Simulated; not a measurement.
**linear Cr chain under tension and compression**

Wanted: energy, moment and open channels of the linear Cr chain from 12 % compression to 30 % stretch.

Main program and level: unnamed code; DFT LDA, plane waves, PAW; relaxation of a chain's period, in the first sound run; inputs show where later runs differ.

### Step 1. The starting structure

The cell holds 1 atom: 1 Cr. Its edges and angles: a = 7.500 Å, b = 7.500 Å, c = 2.585 Å, α = 90.0°, β = 90.0°, γ = 90.0°. Vacuum lies along a and b. The structure's axis is c.

### Step 2. Relaxation of atoms and period

Band widths follow the bond lengths, so the chain is relaxed first. The atoms and the third cell vector are free; the box across stays fixed as vacuum. Moments are seeded so that a magnetic state can form if it lies lower. A Fermi-Dirac smearing is set since the result may be a metal. The pressure printed is a third of the stress's trace over the whole box, vacuum included; only the stress along the axis is relaxed.

File input.yaml:

```yaml
crystal:
  lattice:
    - [7.5, 0.0, 0.0]
    - [0.0, 7.5, 0.0]
    - [0.0, 0.0, 2.5854]
  atoms:
    - { symbol: Cr, position: [0.5, 0.5, 0.0], spin: 5.0 }
magnetization:
  spin_polarized: true
kpoints:
  mp_grid: { grid: [1, 1, 31] }
scf:
  occupations: { method: fermi_dirac, width: 0.05 }
hamiltonian:
  xc: lda
relax:
  cell: { fix: [a, b, alpha, beta, gamma] }
  max_steps: 60
```

The run is started by

```console
dft run input.yaml --threads 4 --pin off --max-ram 8192MiB --backend cpu --events-out ev --progress --plain --runs-dir out
```

Numbers of over 12 decimals in the logs are rounded to 6 here.

The log of the run:

```text
Engine: dft, aarch64-unknown-linux-gnu
Pseudopotentials: kind: paw
Pseudopotential: Cr, paw, valence charge 14, recommended cutoff 420 eV (normal), Cr.paw
Functional definition: SPW92
  exchange = slater_x
  correlation = pw_c
Crystal: 1 atoms, lattice volume = 145.429 Å³
Basis set: ecut = 420 eV, 2857 PW (Γ)
Bands: 14, of which v1, the nominal top of the filled ones, is band 7 counted from 1 (6 counted from 0)
Symmetry: 16 space group operations
Space group: P4/mmm (ITA 123), of the structure as read, at distance tolerance 5.3e-5 Å
Magnetic group: BNS 123.339 (UNI 999), of the structure as read, at distance tolerance 5.3e-5 Å
k-points: 16 of 31
Non-local potential: Cr, projectors of the file, l = 0: 3, l = 1: 2, l = 2: 3, l = 3: 1
PAW form: soft (Blöchl's): semilocal exchange-correlation on the pseudo side does not see the compensation charge
PAW frozen core: Cr, regenerated for the run's functional, and the local potential with it (the file was generated under x = pbe(κ = 0.804, μ = 0.219515), c = pbe(β = 0.066725))
PAW one-centre angular grid: Cr, 590 points (default); XC on 64 Gauss nodes
Initial density: superposition of atomic densities (neutral atoms: chi_scale 0, normalization atom)
Starting moments: Σ|m| = 5 μB on 1 of 1 site
Initial wavefunctions: pseudopotential atomic-orbital guess
Functional: x = slater, c = lda
iter 1 solved again at ethr=8.74e-4 eV; its pass at ethr=3.10e-3 eV (dr2=1.22e-1 eV) is discarded
SCF iter   1: F=—  HF=-3318.474832 eV  |F-HF|=—  |Δ(HF+E_count)|=         —  Δρ=8.25e-3 (↑8.25e-3 ↓4.39e-3)  dr2=1.25e-1  dr2_m=2.75e-2  M=5.041 μB ∫|m|=5.041 μB  β_m=0.30  ethr=8.74e-4  ⟨swp⟩=1.0  Hψ=2985  notcnv=0
Mixer restart at iter 1: flushing history
preconditioner: auto → none  [insulator: Δε(μ)=0.125 eV  Ē_g=5.196 eV  σ=0.050 eV  W_gap=0.52  n_scr=12 (ndim 8)  ℏωp=7.5 eV  f_vac=0.637  D(μ)=1.53/eV (n_scr^D=8)  ε∞_Penn≈3.1]
SCF iter   2: F=—  HF=-3318.503160 eV  |F-HF|=—  |Δ(HF+E_count)|=         —  Δρ=6.12e-3 (↑6.12e-3 ↓3.46e-3)  dr2=5.66e-2  dr2_m=1.81e-2  M=5.034 μB ∫|m|=5.035 μB  β_m=0.30  ethr=8.74e-4  ⟨swp⟩=2.1  Hψ=645  notcnv=0
Mixer restart at iter 2: flushing history
preconditioner: auto → LDOS  [metal: Δε(μ)=0.095 eV  Ē_g=5.031 eV  σ=0.050 eV  W_gap=0.42  n_scr=12 (ndim 8)  ℏωp=7.5 eV  f_vac=0.645  D(μ)=1.40/eV (n_scr^D=8)]
spin=Collinear: LDOS preconditioning applied to the charge; magnetization (m = ρ↑ − ρ↓) channel mixes plain (no charge-response kernel on spin).
SCF iter   3: F=—  HF=-3318.506096 eV  |F-HF|=—  |Δ(HF+E_count)|=   2.94e-3  Δρ=3.82e-3 (↑3.82e-3 ↓2.40e-3)  dr2=2.27e-2  dr2_m=7.67e-3  M=5.036 μB ∫|m|=5.037 μB  β_m=0.56  ethr=4.04e-4  ⟨swp⟩=1.6  Hψ=572  notcnv=0
SCF iter   4: F=—  HF=-3318.513626 eV  |F-HF|=—  |Δ(HF+E_count)|=   7.53e-3  Δρ=1.10e-3 (↑1.10e-3 ↓4.50e-4)  dr2=1.16e-3  dr2_m=6.23e-4  M=5.035 μB ∫|m|=5.036 μB  β_m=0.58  ethr=1.62e-4  ⟨swp⟩=2.0  Hψ=805  notcnv=0
SCF iter   5: F=—  HF=-3318.514597 eV  |F-HF|=—  |Δ(HF+E_count)|=   9.71e-4  Δρ=2.35e-4 (↑2.35e-4 ↓1.31e-4)  dr2=5.96e-5  dr2_m=2.79e-5  M=5.036 μB ∫|m|=5.036 μB  β_m=0.76  ethr=8.27e-6  ⟨swp⟩=2.4  Hψ=626  notcnv=0
SCF iter   6: F=—  HF=-3318.514728 eV  |F-HF|=—  |Δ(HF+E_count)|=   1.31e-4  Δρ=3.73e-5 (↑3.73e-5 ↓1.68e-5)  dr2=1.49e-6  dr2_m=6.98e-7  M=5.035 μB ∫|m|=5.036 μB  β_m=0.88  ethr=4.26e-7  ⟨swp⟩=2.2  Hψ=589  notcnv=0
SCF iter   7: F=—  HF=-3318.514729 eV  |F-HF|=—  |Δ(HF+E_count)|=   1.39e-6  Δρ=8.34e-6 (↑8.34e-6 ↓1.95e-6)  dr2=7.96e-8  dr2_m=2.70e-8  M=5.035 μB ∫|m|=5.036 μB  β_m=0.87  ethr=1.06e-8  ⟨swp⟩=2.4  Hψ=640  notcnv=0
SCF iter   8: F=-3318.514729 eV  HF=-3318.514729 eV  |F-HF|=8.26e-9  |Δ(HF+E_count)|=   3.63e-9  Δρ=2.52e-6 (↑2.52e-6 ↓2.82e-7)  dr2=9.69e-9  dr2_m=1.92e-9  M=5.035 μB ∫|m|=5.036 μB  ethr=5.69e-10  ⟨swp⟩=2.1  Hψ=1328  notcnv=0
SCF 1 converged in 8 iterations: F = -3318.514729 eV  dr2 = 9.69e-9
  greatest PAW one-centre occupation: 1.000 electrons in one spin orbital (limit 2), on the Cr atom at site 0 (counted from 0), in its partial waves of l = 0
relax step   1: F+E_penalty+E_count = -3318.51472945 eV  Δ(F+E_penalty+E_count) = +0.000e0 eV  max|allowed force component| = 0.000e0 eV/Å  Δτ_max = 0.0000 Å  P = +0.266 GPa  Ω = 145.429 Å³  fix = [a, b, alpha, beta, gamma]  reactions: a -0.199, b -0.199 GPa  (8 SCF iters, dr2 threshold 1.00e-7 eV, accepted)
Crystal: 1 atoms, lattice volume = 148.356 Å³
Basis set: ecut = 420 eV, 2913 PW (Γ)
Initial density: handed on by an earlier stage of this run
Starting moments: Σ|m| = 5 μB on 1 of 1 site; this step starts from the density that it was given
Initial wavefunctions: those handed on with the density
iter 1 solved again at ethr=4.24e-6 eV; its pass at ethr=3.10e-3 eV (dr2=5.93e-4 eV) is discarded
SCF iter   1: F=—  HF=-3318.529658 eV  |F-HF|=—  |Δ(HF+E_count)|=         —  Δρ=1.33e-3 (↑1.33e-3 ↓8.34e-4)  dr2=5.98e-4  dr2_m=1.51e-3  M=5.044 μB ∫|m|=5.044 μB  β_m=0.65  ethr=4.24e-6  ⟨swp⟩=1.8  Hψ=2875  notcnv=0
preconditioner: auto → LDOS  [metal: Δε(μ)=0.107 eV  Ē_g=4.945 eV  σ=0.050 eV  W_gap=0.48  n_scr=8 (ndim 8)  ℏωp=7.5 eV  f_vac=0.663  D(μ)=1.45/eV (n_scr^D=8)]
spin=Collinear: LDOS preconditioning applied to the charge; magnetization (m = ρ↑ − ρ↓) channel mixes plain (no charge-response kernel on spin).
SCF iter   2: F=—  HF=-3318.529819 eV  |F-HF|=—  |Δ(HF+E_count)|=   1.61e-4  Δρ=3.04e-4 (↑3.04e-4 ↓2.74e-4)  dr2=2.69e-5  dr2_m=1.00e-4  M=5.041 μB ∫|m|=5.041 μB  β_m=0.54  ethr=4.24e-6  ⟨swp⟩=2.4  Hψ=630  notcnv=0
preconditioner: auto → none  [insulator: Δε(μ)=0.115 eV  Ē_g=4.943 eV  σ=0.050 eV  W_gap=0.51  n_scr=12 (ndim 8)  ℏωp=7.5 eV  f_vac=0.662  D(μ)=1.41/eV (n_scr^D=8)  ε∞_Penn≈3.3]
SCF iter   3: F=—  HF=-3318.529901 eV  |F-HF|=—  |Δ(HF+E_count)|=   8.16e-5  Δρ=1.54e-4 (↑1.54e-4 ↓8.72e-5)  dr2=1.74e-5  dr2_m=1.71e-5  M=5.040 μB ∫|m|=5.040 μB  β_m=0.53  ethr=1.92e-7  ⟨swp⟩=2.0  Hψ=648  notcnv=0
SCF iter   4: F=—  HF=-3318.529904 eV  |F-HF|=—  |Δ(HF+E_count)|=   3.12e-6  Δρ=4.17e-5 (↑4.17e-5 ↓2.24e-5)  dr2=1.42e-6  dr2_m=9.95e-7  M=5.039 μB ∫|m|=5.040 μB  β_m=0.60  ethr=1.24e-7  ⟨swp⟩=2.5  Hψ=671  notcnv=0
SCF iter   5: F=—  HF=-3318.529906 eV  |F-HF|=—  |Δ(HF+E_count)|=   2.17e-6  Δρ=1.30e-5 (↑1.30e-5 ↓5.33e-6)  dr2=1.78e-7  dr2_m=8.67e-8  M=5.039 μB ∫|m|=5.040 μB  β_m=0.78  ethr=1.02e-8  ⟨swp⟩=2.2  Hψ=609  notcnv=0
SCF iter   6: F=—  HF=-3318.529906 eV  |F-HF|=—  |Δ(HF+E_count)|=   5.20e-7  Δρ=3.04e-6 (↑3.04e-6 ↓1.16e-6)  dr2=2.30e-8  dr2_m=2.97e-9  M=5.039 μB ∫|m|=5.040 μB  β_m=0.89  ethr=1.27e-9  ⟨swp⟩=2.2  Hψ=611  notcnv=0
[...]
preconditioner: auto → none  [insulator: Δε(μ)=0.118 eV  Ē_g=4.891 eV  σ=0.050 eV  W_gap=0.53  n_scr=12 (ndim 8)  ℏωp=7.4 eV  f_vac=0.661  D(μ)=1.53/eV (n_scr^D=8)  ε∞_Penn≈3.3]
SCF iter   2: F=—  HF=-3318.533519 eV  |F-HF|=—  |Δ(HF+E_count)|=   5.64e-5  Δρ=2.53e-4 (↑2.53e-4 ↓2.41e-4)  dr2=1.31e-4  dr2_m=4.31e-5  M=5.045 μB ∫|m|=5.046 μB  β_m=0.47  ethr=2.38e-6  ⟨swp⟩=2.1  Hψ=695  notcnv=0
SCF iter   3: F=—  HF=-3318.533546 eV  |F-HF|=—  |Δ(HF+E_count)|=   2.67e-5  Δρ=2.24e-4 (↑2.24e-4 ↓1.29e-4)  dr2=2.02e-5  dr2_m=4.07e-5  M=5.045 μB ∫|m|=5.046 μB  β_m=0.47  ethr=9.39e-7  ⟨swp⟩=2.0  Hψ=657  notcnv=0
SCF iter   4: F=—  HF=-3318.533550 eV  |F-HF|=—  |Δ(HF+E_count)|=   3.63e-6  Δρ=2.02e-5 (↑1.77e-5 ↓2.02e-5)  dr2=4.76e-7  dr2_m=3.62e-7  M=5.045 μB ∫|m|=5.045 μB  β_m=0.65  ethr=1.44e-7  ⟨swp⟩=2.2  Hψ=653  notcnv=0
SCF iter   5: F=—  HF=-3318.533552 eV  |F-HF|=—  |Δ(HF+E_count)|=   2.86e-6  Δρ=9.21e-6 (↑9.21e-6 ↓3.56e-6)  dr2=1.45e-7  dr2_m=3.64e-8  M=5.044 μB ∫|m|=5.045 μB  β_m=0.82  ethr=3.40e-9  ⟨swp⟩=2.0  Hψ=580  notcnv=0
SCF iter   6: F=—  HF=-3318.533553 eV  |F-HF|=—  |Δ(HF+E_count)|=   8.98e-7  Δρ=3.70e-6 (↑3.70e-6 ↓5.32e-7)  dr2=2.68e-8  dr2_m=4.27e-9  M=5.044 μB ∫|m|=5.045 μB  β_m=0.91  ethr=1.03e-9  ⟨swp⟩=2.3  Hψ=663  notcnv=0
SCF iter   7: F=-3318.533553 eV  HF=-3318.533553 eV  |F-HF|=1.87e-8  |Δ(HF+E_count)|=   1.25e-7  Δρ=3.43e-6 (↑3.43e-6 ↓2.17e-7)  dr2=2.19e-8  dr2_m=3.77e-9  M=5.044 μB ∫|m|=5.045 μB  ethr=1.92e-10  ⟨swp⟩=2.0  Hψ=1384  notcnv=0
SCF 3 converged in 7 iterations: F = -3318.533553 eV  dr2 = 2.19e-8
relax step   3: F+E_penalty+E_count = -3318.53355338 eV  Δ(F+E_penalty+E_count) = -3.647e-3 eV  max|allowed force component| = 0.000e0 eV/Å  Δτ_max = 0.0000 Å  P = -0.116 GPa  Ω = 150.497 Å³  energy of the carried Pulay correction = -3.191e-4 eV  fix = [a, b, alpha, beta, gamma]  reactions: a -0.208, b -0.208 GPa  (7 SCF iters, dr2 threshold 1.00e-7 eV, accepted)
[...]
relax step   4: F+E_penalty+E_count = -3318.53361181 eV  Δ(F+E_penalty+E_count) = -5.843e-5 eV  max|allowed force component| = 0.000e0 eV/Å  Δτ_max = 0.0000 Å  P = -0.138 GPa  Ω = 150.839 Å³  energy of the carried Pulay correction = -3.403e-4 eV  fix = [a, b, alpha, beta, gamma]  reactions: a -0.209, b -0.209 GPa  (7 SCF iters, dr2 threshold 1.21e-8 eV, accepted)
Initial wavefunctions: pseudopotential atomic-orbital guess (no wavefunctions were taken with the density)
iter 1 solved again at ethr=8.60e-8 eV; its pass at ethr=3.10e-3 eV (dr2=1.20e-5 eV) is discarded
SCF iter   1: F=—  HF=-3318.533392 eV  |F-HF|=—  |Δ(HF+E_count)|=         —  Δρ=1.17e-4 (↑1.17e-4 ↓4.17e-5)  dr2=3.82e-6  dr2_m=2.39e-6  M=5.045 μB ∫|m|=5.045 μB  β_m=0.65  ethr=8.60e-8  ⟨swp⟩=3.1  Hψ=3625  notcnv=0
preconditioner: auto → none  [insulator: Δε(μ)=0.116 eV  Ē_g=4.887 eV  σ=0.050 eV  W_gap=0.52  n_scr=12 (ndim 8)  ℏωp=7.4 eV  f_vac=0.659  D(μ)=1.51/eV (n_scr^D=8)  ε∞_Penn≈3.3]
SCF iter   2: F=—  HF=-3318.534128 eV  |F-HF|=—  |Δ(HF+E_count)|=   7.36e-4  Δρ=3.94e-5 (↑3.94e-5 ↓1.46e-5)  dr2=3.38e-7  dr2_m=2.56e-7  M=5.045 μB ∫|m|=5.045 μB  β_m=0.55  ethr=2.73e-8  ⟨swp⟩=1.8  Hψ=618  notcnv=0
SCF iter   3: F=—  HF=-3318.534233 eV  |F-HF|=—  |Δ(HF+E_count)|=   1.05e-4  Δρ=1.59e-5 (↑1.59e-5 ↓6.76e-6)  dr2=1.88e-7  dr2_m=3.48e-8  M=5.045 μB ∫|m|=5.045 μB  β_m=0.53  ethr=2.42e-9  ⟨swp⟩=2.1  Hψ=679  notcnv=0
SCF iter   4: F=—  HF=-3318.534244 eV  |F-HF|=—  |Δ(HF+E_count)|=   1.10e-5  Δρ=8.47e-6 (↑8.47e-6 ↓1.95e-6)  dr2=1.09e-7  dr2_m=2.64e-8  M=5.045 μB ∫|m|=5.045 μB  β_m=0.64  ethr=1.35e-9  ⟨swp⟩=2.3  Hψ=626  notcnv=0
SCF iter   5: F=—  HF=-3318.534245 eV  |F-HF|=—  |Δ(HF+E_count)|=   9.46e-7  Δρ=6.86e-6 (↑6.86e-6 ↓9.21e-7)  dr2=6.67e-8  dr2_m=1.70e-8  M=5.045 μB ∫|m|=5.046 μB  β_m=0.82  ethr=7.81e-10  ⟨swp⟩=1.6  Hψ=525  notcnv=0
SCF iter   6: F=—  HF=-3318.534245 eV  |F-HF|=—  |Δ(HF+E_count)|=   3.09e-7  Δρ=2.54e-6 (↑2.54e-6 ↓3.30e-7)  dr2=1.10e-8  dr2_m=2.14e-9  M=5.045 μB ∫|m|=5.046 μB  β_m=0.88  ethr=4.76e-10  ⟨swp⟩=2.3  Hψ=670  notcnv=0
SCF iter   7: F=—  HF=-3318.534245 eV  |F-HF|=—  |Δ(HF+E_count)|=   3.98e-8  Δρ=2.60e-7 (↑2.60e-7 ↓6.48e-8)  dr2=1.11e-10  dr2_m=2.57e-11  M=5.045 μB ∫|m|=5.046 μB  β_m=0.94  ethr=7.82e-11  ⟨swp⟩=2.0  Hψ=644  notcnv=0
SCF iter   8: F=—  HF=-3318.534245 eV  |F-HF|=—  |Δ(HF+E_count)|=  7.85e-10  Δρ=4.55e-8 (↑4.55e-8 ↓4.35e-9)  dr2=3.82e-12  dr2_m=7.75e-13  M=5.045 μB ∫|m|=5.046 μB  β_m=0.97  ethr=1.00e-12  ⟨swp⟩=2.5  Hψ=742  notcnv=0
SCF iter   9: F=-3318.534245 eV  HF=-3318.534245 eV  |F-HF|=4.55e-13  |Δ(HF+E_count)|=  1.36e-12  Δρ=1.67e-8 (↑1.67e-8 ↓2.10e-9)  dr2=4.78e-13  dr2_m=9.32e-14  M=5.045 μB ∫|m|=5.046 μB  ethr=1.00e-12  ⟨swp⟩=3.4  Hψ=1494  notcnv=0
SCF 5 converged in 9 iterations: F = -3318.534245 eV  dr2 = 4.78e-13
relax step   5: F+E_penalty+E_count = -3318.53424530 eV  Δ(F+E_penalty+E_count) = -6.335e-4 eV  max|allowed force component| = 0.000e0 eV/Å  Δτ_max = 0.0000 Å  P = -0.127 GPa  Ω = 150.839 Å³  fix = [a, b, alpha, beta, gamma]  reactions: a -0.204, b -0.204 GPa  stress off target by 2.61e-2 GPa on what of the cell is left free  SCF on the basis re-selected at this cell (its energy is not comparable with the rows above)  (9 SCF iters)
basis re-selected at this cell: Δ(F+E_penalty+E_count) = -6.335e-4 eV, ΔP = +0.010 GPa vs the last step (what re-selecting the basis moved, of the pressure what is left beyond the Pulay correction that the steps carried, after the strain that the cell walked since its last selection, with what the two solves' SCF thresholds leave and, on support functions, any second-order correction that the steps lacked; it is no measure of the basis error at this ecutwfc). This SCF's stress stands 2.61e-2 GPa from its target on what of the cell is left free (relax.cell.stress_tol is 5.00e-2 GPa) and its largest allowed force component is 0.00e0 eV/Å (relax.f_tol is 1.00e-2 eV/Å): [rest of the remark cut]
SCF converged after 9 iterations
Magnetization: 5.0451 μB (9.5225 up, 4.4775 down)
Absolute magnetization: 5.0456 μB (∫|ρ↑−ρ↓|)
Spin contamination: 0.0029 ħ² per cell (⟨S²⟩ above its minimum at these occupations)
Per-site moments (μB) at R_I (Å): [(4.093029, 1.106153)]
Free energy (F): -3318.534245 eV
Harris-Foulkes:  -3318.534245 eV  (|F-HF|=4.55e-13)
Internal energy: -3318.521843 eV  (E = F + TS)
E sigma→0 (E₀):  -3318.528044 eV
Entropy (-TS):   -0.012402 eV (-12.402 meV/atom)
Fermi energy:    -2.240973 eV
--- Per-component energies (eV) ---
  E_band       = -424.703820
  E_kinetic    = 340.486613
  E_local      = -3669.057317  (includes V_loc(G=0)·N_el)
  E_nonlocal   = 94.060875
  E_hartree    = 1616.038890
  E_xc         = -132.559517
  E_vxc        = -170.030503  (∫ρ·V_xc dr)
  E_paw        = -1149.000402  (= ΣΔE_a)
  E_vpaw       = -252.241576  (= ΣTr[D̂ρ^β])
  E_aug_tail   = 0.000351  (compensation charges beyond the density's cutoff)
  E_ewald      = -418.856463
  E_core_change = 0.365125  (= ΣΔE_core)
  E_smearing   = -0.012402  (= −TS)
  E_closure    = 0.000000  (closes the sum)
  Σ components = -3318.534245   (vs F -3318.534245, Δ=0.00e0)
--- Forces (eV/Å), atoms counted from 1 ---
  atom   1  Cr     0.00000000     0.00000000     0.00000000
  max |Σ_I F_I| component: 2.02e-28 eV/Å
--- Stress (GPa, compression-positive) ---
       -0.204018       0.000000       0.000000
        0.000000      -0.204018       0.000000
        0.000000       0.000000       0.026095
  P = ⅓ Tr σ = -0.1273 GPa (-1.273 kbar)
--- Relaxed structure (4 steps of the walk, 4 accepted, 1 SCFs on fresh bases) ---
  F+E_penalty+E_count = -3318.53424530 eV   max|allowed force component| = 0.000e0 eV/Å   (the final SCF, on the basis selected at the relaxed cell)
  cell:  # Å, volume = 150.8390 Å³
    - [7.5, 0.0, 0.0]
    - [0.0, 7.5, 0.0]
    - [0.0, 0.0, 2.681582]
  atoms:
    - { symbol: Cr, position: [0.5, 0.5, 0.0] }
```

It took 6 s on 4 threads of Arm Neoverse V1, shared host; peak memory 0.39 GiB; 19 s of CPU time.

Step by step:

| step | energy less that of the first step (eV) | largest force component (eV/Å) | pressure (GPa) | volume (Å³) |
| --- | --- | --- | --- | --- |
| 1 | 0.0000 | 0.0000 | 0.27 | 145.43 |
| 2 | -0.0152 | 0.0000 | 0.03 | 148.36 |
| 3 | -0.0188 | 0.0000 | -0.12 | 150.50 |
| 4 | -0.0189 | 0.0000 | -0.14 | 150.84 |
| 5* | -0.0195 | 0.0000 | -0.13 | 150.84 |

Relaxation steps marked * repeat the geometry before them on a plane-wave basis chosen anew for their cell, so energy and pressure can jump there.

| cell as run | before | after | change |
| --- | --- | --- | --- |
| c (Å) | 2.585 | 2.682 | +3.7 % |

The relaxed structure:

```xyz
1
Lattice="7.5000 0.0000 0.0000 0.0000 7.5000 0.0000 0.0000 0.0000 2.6816" Properties=species:S:1:pos:R:3
Cr    3.7500    3.7500    0.0000
```

This step gave:

- energy at zero smearing: -3318.5280 eV
- total moment: 5.045 μB
- absolute moment: 5.046 μB
- cell length along the wire: 2.682 Å

Site moment by atom:

| atom | site moment (μB) |
| --- | --- |
| Cr1 | 4.09 |

The cell's length comes to 2.682 Å with an absolute moment of 5.05 μB a cell.

[end of part 1 of 3]

[Logs are printed without paths, hosts, clocks, repeated set-up lines and the standing remarks that a program may print on its own settings, such as how far it seeks lower states.]

[Hosts, paths, dates, database ids (printed as entryN), source tags and the programs' standing remarks are cut or masked in the printed files.]
